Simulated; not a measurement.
# Simulated STM of Au(531)

Wanted: filled- and empty-state images of Au(531).

Calculated with an electronic-structure code; plane-wave DFT, r2SCAN, built-in PAW, in the first sound run; inputs show where later runs differ.

**1. The structure**

The cell holds 11 atoms: 11 Au. Cell: a = 4.997 Å, b = 4.997 Å, c = 23.896 Å, α = 90.0°, β = 90.0°, γ = 99.6°. Vacuum lies along c.

**2. Relaxation**

The structure is relaxed first, because levels and dipoles at a surface follow the positions of the outer atoms.

Input file input.yaml:

```yaml
crystal:
  lattice:
    - [4.99695908, 0.0, 0.0]
    - [-0.83282651, 4.92706809, 0.0]
    - [0.0, 0.0, 23.8964587186]
  atoms:
    - { symbol: Au, position: [0.77142857, 0.62857143, 0.3557012401] }
    - { symbol: Au, position: [0.02857143, 0.17142857, 0.3845609921] }
    - { symbol: Au, position: [0.28571429, 0.71428571, 0.4134207441] }
    - { symbol: Au, position: [0.54285714, 0.25714286, 0.442280496] }
    - { symbol: Au, position: [0.8, 0.8, 0.471140248] }
    - { symbol: Au, position: [0.05714286, 0.34285714, 0.5] }
    - { symbol: Au, position: [0.31428571, 0.88571429, 0.528859752] }
    - { symbol: Au, position: [0.57142857, 0.42857143, 0.557719504] }
    - { symbol: Au, position: [0.82857143, 0.97142857, 0.5865792559] }
    - { symbol: Au, position: [0.08571429, 0.51428571, 0.6154390079] }
    - { symbol: Au, position: [0.34285714, 0.05714286, 0.6442987599] }
kpoints:
  mp_grid: { grid: [6, 6, 1] }
hamiltonian:
  xc: r2scan
scf:
  occupations: { method: fermi_dirac, width: 0.1 }
  convergence: { dr2_threshold: 1.0e-08 }
efield:
  axis: 3
  dipole_correction: true
  ramp_position: 0.97
  ramp_width: 0.06
relax:
  f_tol: 0.015
  max_steps: 90
  constraints: [{ sites: [0, 1, 2] }]
output:
  write_potential: true
  write_density: true
  volumetric_format: npy
```

On the command line:

```bash
dft run input.yaml --threads 4 --pin off --max-ram 12288MiB --backend cpu --events-out ev --progress --plain --runs-dir out
```

Numbers of over 12 decimals in the logs are rounded to 6 here.

Log:

```text
Engine: dft, aarch64-unknown-linux-gnu
Pseudopotentials: kind: paw
Pseudopotential: Au, paw, valence charge 19, recommended cutoff 500 eV (meta_gga), Au.paw
Functional definition: r2SCAN
  parameter k0 = 0.174
  parameter k1 = 0.065
  parameter a1 = 4.9479
  exchange = r2scan_x(k0 = k0, k1 = k1, a1 = a1)
  correlation = r2scan_c
Crystal: 11 atoms, lattice volume = 588.339 Å³
Basis set: ecut = 500 eV, 14881 PW (Γ), exchange–correlation on 160×160×720 points (64 copies of the dense FFT grid, shifted against one another)
Bands: 126, of which v1, the nominal top of the filled ones, is band 105 counted from 1 (104 counted from 0)
Symmetry: 1 space group operations
k-points: 20 of 36 (time reversal used)
Non-local potential: Au, projectors of the file, l = 0: 3, l = 1: 2, l = 2: 2, l = 3: 1
PAW form: soft (Blöchl's): semilocal exchange-correlation on the pseudo side does not see the compensation charge
PAW frozen core: Au, regenerated for the run's functional (the file was generated under x = pbe(κ = 0.804, μ = 0.219515), c = pbe(β = 0.066725))
PAW one-centre angular grid: Au, 590 points (default); XC on 160 Gauss nodes
Initial density: superposition of atomic densities (neutral atoms: chi_scale 0, normalization atom), corrected by the library's trained network
Initial wavefunctions: pseudopotential atomic-orbital guess
Functional: x = r2scan, c = r2scan; τ floored in thin density (d = 2e-4 eV/Å³)
SCF iter   1: F=—  HF=-144795.059139 eV  |F-HF|=—  |Δ(HF+E_count)|=         —  Δρ=8.56e-3  dr2=4.69e-1  dr2_τ=3.70e-2  ethr=1.77e-3  p=0.000 e·Å  D=8.23e-11 V/Å  ΔV_dip=-0.00 eV  dr2_dipole=2.04e-9  V_vac-E_F(+/−)=4.88/4.88 eV  ⟨swp⟩=7.7  Hψ=10498  notcnv=0  defer=133
efield: sawtooth ramp at fractional position 0.9700 (set: `efield.ramp_position`, or a place that a band, a saddle search or an elastic batch's reference lends), width 0.0600; the density the first Hamiltonian is built on has a dipole p = 0.000 e·Å; the dipole correction subtracts the counter field D = 8.23e-11 V/Å, which shifts the + side's vacuum level by -0.00 eV against the − side's; the planar-averaged density in the ramp window peaks in size at 7.9e-6 e/Å³
preconditioner: auto → LDOS  [metal: Δε(μ)=0.066 eV  Ē_g=9.111 eV  σ=0.100 eV  W_gap=0.16  n_scr=120 (ndim 8)  ℏωp=16.8 eV  f_vac=0.617  D(μ)=2.75/eV (n_scr^D=6)  β→1.0]
SCF iter   2: F=—  HF=-144795.210241 eV  |F-HF|=—  |Δ(HF+E_count)|=   1.51e-1  Δρ=1.02e-2  dr2=6.07e-1  dr2_τ=7.13e-2  ethr=2.24e-4  p=-0.000 e·Å  D=-8.58e-5 V/Å  ΔV_dip=0.00 eV  dr2_dipole=6.25e-7  V_vac-E_F(+/−)=4.79/4.79 eV  ⟨swp⟩=3.0  Hψ=5668  notcnv=0  defer=222
SCF iter   3: F=—  HF=-144795.024601 eV  |F-HF|=—  |Δ(HF+E_count)|=   1.86e-1  Δρ=1.42e-3  dr2=8.76e-3  dr2_τ=4.80e-4  ethr=2.24e-4  p=-0.000 e·Å  D=-1.58e-5 V/Å  ΔV_dip=0.00 eV  dr2_dipole=2.50e-10  V_vac-E_F(+/−)=4.85/4.85 eV  ⟨swp⟩=2.6  Hψ=4575  notcnv=0  defer=222
SCF iter   4: F=—  HF=-144795.023714 eV  |F-HF|=—  |Δ(HF+E_count)|=   8.87e-4  Δρ=2.24e-4  dr2=7.00e-4  dr2_τ=3.60e-5  ethr=4.19e-6  p=-0.000 e·Å  D=-8.92e-6 V/Å  ΔV_dip=0.00 eV  dr2_dipole=3.56e-8  V_vac-E_F(+/−)=4.88/4.88 eV  ⟨swp⟩=2.0  Hψ=4870  notcnv=0  defer=227
SCF iter   5: F=—  HF=-144795.023606 eV  |F-HF|=—  |Δ(HF+E_count)|=   1.08e-4  Δρ=1.03e-4  dr2=6.05e-5  dr2_τ=5.94e-6  ethr=3.35e-7  p=-0.000 e·Å  D=-6.19e-6 V/Å  ΔV_dip=0.00 eV  dr2_dipole=7.71e-10  V_vac-E_F(+/−)=4.87/4.87 eV  ⟨swp⟩=2.0  Hψ=3524  notcnv=0  defer=227
SCF iter   6: F=—  HF=-144795.023592 eV  |F-HF|=—  |Δ(HF+E_count)|=   1.40e-5  Δρ=2.26e-5  dr2=4.45e-6  dr2_τ=8.02e-7  ethr=2.90e-8  p=0.000 e·Å  D=1.15e-6 V/Å  ΔV_dip=-0.00 eV  dr2_dipole=4.18e-10  V_vac-E_F(+/−)=4.87/4.87 eV  ⟨swp⟩=3.3  Hψ=5669  notcnv=0  defer=227
SCF iter   7: F=—  HF=-144795.023781 eV  |F-HF|=—  |Δ(HF+E_count)|=   1.89e-4  Δρ=8.65e-6  dr2=4.95e-7  dr2_τ=6.00e-8  ethr=2.13e-9  p=-0.000 e·Å  D=-1.34e-6 V/Å  ΔV_dip=0.00 eV  dr2_dipole=1.01e-10  V_vac-E_F(+/−)=4.87/4.87 eV  ⟨swp⟩=2.0  Hψ=3860  notcnv=0  defer=227
SCF iter   8: F=—  HF=-144795.023781 eV  |F-HF|=—  |Δ(HF+E_count)|=   1.16e-7  Δρ=1.79e-6  dr2=2.60e-8  dr2_τ=3.17e-9  ethr=2.37e-10  p=0.000 e·Å  D=5.48e-8 V/Å  ΔV_dip=-0.00 eV  dr2_dipole=9.33e-12  V_vac-E_F(+/−)=4.87/4.87 eV  ⟨swp⟩=2.0  Hψ=3519  notcnv=0  defer=227
SCF iter   9: F=-144795.023781 eV  HF=-144795.023781 eV  |F-HF|=2.30e-9  |Δ(HF+E_count)|=   1.80e-8  Δρ=7.59e-7  dr2=3.74e-9  dr2_τ=4.88e-10  ethr=4.78e-12  p=-0.000 e·Å  D=-2.72e-7 V/Å  ΔV_dip=0.00 eV  dr2_dipole=1.93e-12  V_vac-E_F(+/−)=4.87/4.87 eV  ⟨swp⟩=10.3  Hψ=17641  notcnv=0
SCF 1 converged in 9 iterations: F = -144795.023781 eV  dr2 = 3.74e-9
  greatest PAW one-centre occupation: 1.003 electrons in one spin orbital (limit 2), on the Au atom at site 2 (counted from 0), in its partial waves of l = 0
relax step   1: F+E_penalty+E_count = -144795.02378121 eV  Δ(F+E_penalty+E_count) = +0.000e0 eV  max|allowed force component| = 7.131e-1 eV/Å  Δτ_max = 0.0000 Å  (9 SCF iters, accepted)
Initial density: handed on by an earlier stage of this run
Initial wavefunctions: those handed on with the density
iter 1 solved again at ethr=9.36e-5 eV; its pass at ethr=3.10e-3 eV (dr2=1.96e-1 eV) is discarded
SCF iter   1: F=—  HF=-144792.111291 eV  |F-HF|=—  |Δ(HF+E_count)|=         —  Δρ=4.76e-3  dr2=1.96e-1  dr2_τ=1.66e1  ethr=9.36e-5  p=0.000 e·Å  D=2.78e-7 V/Å  ΔV_dip=-0.00 eV  dr2_dipole=2.51e-2  V_vac-E_F(+/−)=4.84/4.84 eV  ⟨swp⟩=2.0  Hψ=10106  notcnv=0  defer=198
efield: sawtooth ramp at fractional position 0.9700 (set: `efield.ramp_position`, or a place that a band, a saddle search or an elastic batch's reference lends), width 0.0600; the density the first Hamiltonian is built on has a dipole p = 0.000 e·Å; the dipole correction subtracts the counter field D = 2.78e-7 V/Å, which shifts the + side's vacuum level by -0.00 eV against the − side's; the planar-averaged density in the ramp window peaks in size at 2.2e-5 e/Å³
preconditioner: auto → LDOS  [metal: Δε(μ)=0.029 eV  Ē_g=8.977 eV  σ=0.100 eV  W_gap=0.07  n_scr=120 (ndim 8)  ℏωp=16.8 eV  f_vac=0.618  D(μ)=3.01/eV (n_scr^D=6)  β→1.0]
SCF iter   2: F=—  HF=-144795.276483 eV  |F-HF|=—  |Δ(HF+E_count)|=    3.17e0  Δρ=6.02e-3  dr2=3.59e-1  dr2_τ=1.76e-2  ethr=9.36e-5  p=0.020 e·Å  D=6.19e-3 V/Å  ΔV_dip=-0.15 eV  dr2_dipole=1.46e-2  V_vac-E_F(+/−)=4.81/4.96 eV  ⟨swp⟩=3.0  Hψ=5944  notcnv=0  defer=198
[...]
SCF iter   6: F=—  HF=-144795.208262 eV  |F-HF|=—  |Δ(HF+E_count)|=   1.41e-4  Δρ=8.99e-6  dr2=6.40e-7  dr2_τ=3.36e-8  ethr=4.90e-9  p=-0.006 e·Å  D=-1.69e-3 V/Å  ΔV_dip=0.04 eV  dr2_dipole=1.94e-9  V_vac-E_F(+/−)=4.96/4.91 eV  ⟨swp⟩=2.0  Hψ=3687  notcnv=0  defer=220
SCF iter   7: F=—  HF=-144795.208262 eV  |F-HF|=—  |Δ(HF+E_count)|=   1.16e-9  Δρ=2.27e-6  dr2=4.98e-8  dr2_τ=2.98e-9  ethr=3.06e-10  p=-0.006 e·Å  D=-1.70e-3 V/Å  ΔV_dip=0.04 eV  dr2_dipole=1.45e-9  V_vac-E_F(+/−)=4.96/4.91 eV  ⟨swp⟩=2.5  Hψ=4830  notcnv=0  defer=220
SCF iter   8: F=—  HF=-144795.208262 eV  |F-HF|=—  |Δ(HF+E_count)|=   1.82e-8  Δρ=1.17e-6  dr2=1.05e-8  dr2_τ=4.28e-10  ethr=2.38e-11  p=-0.006 e·Å  D=-1.69e-3 V/Å  ΔV_dip=0.04 eV  dr2_dipole=1.30e-11  V_vac-E_F(+/−)=4.96/4.91 eV  ⟨swp⟩=2.0  Hψ=3560  notcnv=0  defer=220
SCF iter   9: F=-144795.208262 eV  HF=-144795.208262 eV  |F-HF|=5.53e-10  |Δ(HF+E_count)|=   3.55e-9  Δρ=6.31e-7  dr2=2.48e-9  dr2_τ=5.36e-11  ethr=4.78e-12  p=-0.005 e·Å  D=-1.69e-3 V/Å  ΔV_dip=0.04 eV  dr2_dipole=3.62e-14  V_vac-E_F(+/−)=4.96/4.91 eV  ⟨swp⟩=9.1  Hψ=16085  notcnv=0
SCF 5 converged in 9 iterations: F = -144795.208262 eV  dr2 = 2.48e-9
relax step   5: F+E_penalty+E_count = -144795.20826186 eV  Δ(F+E_penalty+E_count) = -2.530e-4 eV  max|allowed force component| = 9.853e-3 eV/Å  Δτ_max = 0.0139 Å  (9 SCF iters, accepted)
NSCF: frozen V_eff on 20 k-points
the band table was solved once a step of the walk had ended and its energy, with any forces and stress, was formed, with the checks that follow a solve (14506 applications of the Hamiltonian). They found nothing against the state; the energy, forces and stress were not computed again (output.eigenvalues in the input reference)
iter 1 solved again at ethr=1.19e-12 eV; its pass at ethr=3.10e-3 eV (dr2=2.48e-9 eV) is discarded
SCF iter   1: F=—  HF=-144795.208262 eV  |F-HF|=—  |Δ(HF+E_count)|=         —  Δρ=6.31e-7  dr2=2.48e-9  dr2_τ=5.37e-11  ethr=1.19e-12  p=-0.005 e·Å  D=-1.69e-3 V/Å  ΔV_dip=0.04 eV  dr2_dipole=3.62e-14  V_vac-E_F(+/−)=4.96/4.91 eV  ⟨swp⟩=1.6  Hψ=9335  notcnv=0
efield: sawtooth ramp at fractional position 0.9700 (kept from the solve that this one continues, or follows in the run), width 0.0600; the density the first Hamiltonian is built on has a dipole p = -0.005 e·Å; the dipole correction subtracts the counter field D = -1.69e-3 V/Å, which shifts the + side's vacuum level by +0.04 eV against the − side's; the planar-averaged density in the ramp window peaks in size at 2.6e-5 e/Å³
preconditioner: auto → LDOS  [metal: Δε(μ)=0.063 eV  Ē_g=8.989 eV  σ=0.100 eV  W_gap=0.16  n_scr=120 (ndim 8)  ℏωp=16.8 eV  f_vac=0.618  D(μ)=2.99/eV (n_scr^D=6)  β→1.0]
iter 2 met the thresholds in force, and the SCF goes on: an eigenvalue changes by 5.28 meV, over its tolerance of 3.16 meV (output.eigenvalues, Limitations)
SCF iter   2: F=-144795.208262 eV  HF=-144795.208262 eV  |F-HF|=1.11e-9  |Δ(HF+E_count)|=  2.62e-10  Δρ=2.74e-7  dr2=8.03e-10  dr2_τ=4.65e-11  ethr=1.19e-12  p=-0.005 e·Å  D=-1.69e-3 V/Å  ΔV_dip=0.04 eV  dr2_dipole=7.52e-12  V_vac-E_F(+/−)=4.96/4.91 eV  ⟨swp⟩=9.0  Hψ=15159  notcnv=0
SCF iter   3: F=-144795.208262 eV  HF=-144795.208262 eV  |F-HF|=3.20e-10  |Δ(HF+E_count)|=   1.08e-9  Δρ=1.07e-7  dr2=1.43e-10  dr2_τ=1.07e-11  ethr=1.00e-12  p=-0.005 e·Å  D=-1.69e-3 V/Å  ΔV_dip=0.04 eV  dr2_dipole=1.51e-14  V_vac-E_F(+/−)=4.96/4.91 eV  ⟨swp⟩=6.2  Hψ=14686  notcnv=0
SCF 6 converged in 3 iterations: F = -144795.208262 eV  dr2 = 1.43e-10
NSCF: frozen V_eff on 20 k-points
the band table was solved once a step of the walk had ended and its energy, with any forces and stress, was formed, with the checks that follow a solve (12586 applications of the Hamiltonian). They found nothing against the state; the energy, forces and stress were not computed again (output.eigenvalues in the input reference)
WARN: The output density's exchange-correlation potential varies sharply where the density is thin. Do not read a vacuum level from v_tot or v_xc, or from such a field of the output density. On a cell that repeats whose density bears no net charge and no dipole along the vacuum's axis use v_es (v_loc + v_h of the components); under efield.dipole_correction with no amplitude use v_es + v_field, which holds any externa [...]
SCF converged after 3 iterations
an eigenvalue changed by more than its tolerance at an iteration that met the thresholds in force, so the SCF went on 1 time: the last check found none over its tolerance
Free energy (F): -144795.208262 eV
Harris-Foulkes:  -144795.208262 eV  (|F-HF|=3.20e-10)
Internal energy: -144795.109175 eV  (E = F + TS)
E sigma→0 (E₀):  -144795.158719 eV
Entropy (-TS):   -0.099087 eV (-9.008 meV/atom)
Fermi energy:    3.073394 eV
Dipole field:    D = -0.001690 V/Å  (p = -0.005494 e·Å, saw-weighted, corrected)
Work function:   Φ+ = 4.9553 eV   Φ− = 4.9150 eV
Levels:          The Fermi level and band energies are counted from a zero that moves with the ramp; work functions are not
--- Per-component energies (eV) ---
  E_band       = -6027.825261
  E_kinetic    = 6657.081821
  E_local      = -312991.720703  (includes V_loc(G=0)·N_el)
  E_nonlocal   = 837.507367
  E_hartree    = 153368.874498
  E_xc         = -2391.381453
  E_vxc        = -3365.458068  (∫ρ·V_xc dr)
  E_paw        = -107046.779330  (= ΣΔE_a)
  E_vpaw       = -4134.604661  (= ΣTr[D̂ρ^β])
  E_aug_tail   = 0.007901  (compensation charges beyond the density's cutoff)
  E_vtau       = 231.600973  (kinetic-family band-sum trace: ∫τ·v_τ [+ j·A + Jᵃ·Aᵃ] dr)
  E_efield     = 0.000005  (sawtooth field / dipole correction)
  E_vefield    = 0.010074  (∫n·V_field dr)
  E_ewald      = 116773.240280
  E_core_change = -1.939561  (= ΣΔE_core)
  E_smearing   = -0.099087  (= −TS)
  E_closure    = 0.000000  (closes the sum)
  Σ components = -144795.208262   (vs F -144795.208262, Δ=0.00e0)
--- Forces (eV/Å), atoms counted from 1 ---
  atom   1  Au     0.18698290     0.08308549     0.68314761
  atom   2  Au    -0.13986445    -0.03852484    -0.12663467
  atom   3  Au    -0.04565594    -0.04500281    -0.55633232
  atom   4  Au    -0.00029877    -0.00077145     0.00317308
  atom   5  Au     0.00001372    -0.00075236     0.00098263
  atom   6  Au     0.00029781    -0.00148554    -0.00140574
  atom   7  Au     0.00012836    -0.00029179    -0.00060820
  atom   8  Au     0.00126897     0.00006022    -0.00125488
  atom   9  Au    -0.00703279     0.00986218     0.00337341
  atom  10  Au     0.00291377    -0.00045120     0.00139629
  atom  11  Au     0.00124061    -0.00572215    -0.00584230
  max |Σ_I F_I| component: 5.84e-6 eV/Å
--- Band table (eV; the first three rows and the last of 20) ---
  k-point 0: bands = [... 101 lower, 1.3452, 3.1481, 3.7383, 4.6686, 4.8661, 4.9132, 5.4907, 5.7213, ... 17 higher]
  k-point 1: bands = [... 101 lower, 1.4504, 2.2104, 3.3820, 3.6732, 4.5420, 5.1004, 5.4027, 5.7411, ... 17 higher]
  k-point 2: bands = [... 101 lower, 1.2985, 1.8436, 2.1094, 3.8018, 4.1799, 4.3174, 5.4941, 5.7101, ... 17 higher]
  k-point 19: bands = [... 101 lower, 1.6331, 1.8285, 1.8993, 2.0303, 2.2999, 3.1119, 3.6959, 3.9718, ... 17 higher]
--- Relaxed structure (5 steps of the walk, 5 accepted, 0 SCFs on fresh bases) ---
  F+E_penalty+E_count = -144795.20826186 eV   max|allowed force component| = 9.853e-3 eV/Å
  atoms:
    - { symbol: Au, position: [0.77142857, 0.62857143, 0.355701] }
    - { symbol: Au, position: [0.028571, 0.17142857, 0.3845609921] }
    - { symbol: Au, position: [0.285714, 0.71428571, 0.413421] }
    - { symbol: Au, position: [0.537355, 0.255285, 0.438594] }
    - { symbol: Au, position: [0.798056, 0.800249, 0.472544] }
    - { symbol: Au, position: [0.053322, 0.341135, 0.502477] }
    - { symbol: Au, position: [0.317379, 0.891237, 0.528311] }
    - { symbol: Au, position: [0.580932, 0.447395, 0.562575] }
    - { symbol: Au, position: [0.811919, 0.979863, 0.596221] }
    - { symbol: Au, position: [0.086018, 0.528208, 0.619136] }
    - { symbol: Au, position: [0.323196, 0.067787, 0.639577] }
```

The job ended after 9.5 min (4 threads of Arm Neoverse V1, shared host; peak memory 3.7 GiB; 37 min of CPU time).

Relaxation path:

```tsv
step	energy less that of the first step (eV)	largest force component (eV/Å)
1	0.0000	0.7131
2	-0.1648	0.3547
3	-0.1825	0.0339
4	-0.1842	0.0207
5	-0.1845	0.0099
```

The atoms that moved most (Å):

```tsv
atom	dx	dy	dz	length
Au9	-0.090	0.042	0.230	0.251
Au11	-0.107	0.052	-0.113	0.164
Au8	0.032	0.093	0.116	0.152
Au10	-0.010	0.069	0.088	0.112
Au4	-0.026	-0.009	-0.088	0.092
Au6	-0.018	-0.008	0.059	0.062
Au5	-0.010	0.001	0.034	0.035
Au7	0.011	0.027	-0.013	0.032
```

This step gave:

```
energy at zero smearing        : -144795.1587 eV
work function, upper face      : 4.955 eV
work function, lower face      : 4.915 eV
dipole along the normal        : -0.005494 e·Å
step between the vacuum levels : 0.04038 eV
```

The relaxation took 5 steps and lowered the energy by 0.18 eV; the largest force on the free atoms ends at 0.0099 eV/Å.

The work function of the upper face is 4.96 eV.

[end of part 1 of 3]

[Logs are printed without paths, hosts, clocks, repeated set-up lines and the standing remarks that a program may print on its own settings, such as how far it seeks lower states.]

[Hosts, paths, dates, database ids (printed as entryN), source tags and the programs' standing remarks are cut or masked in the printed files.]
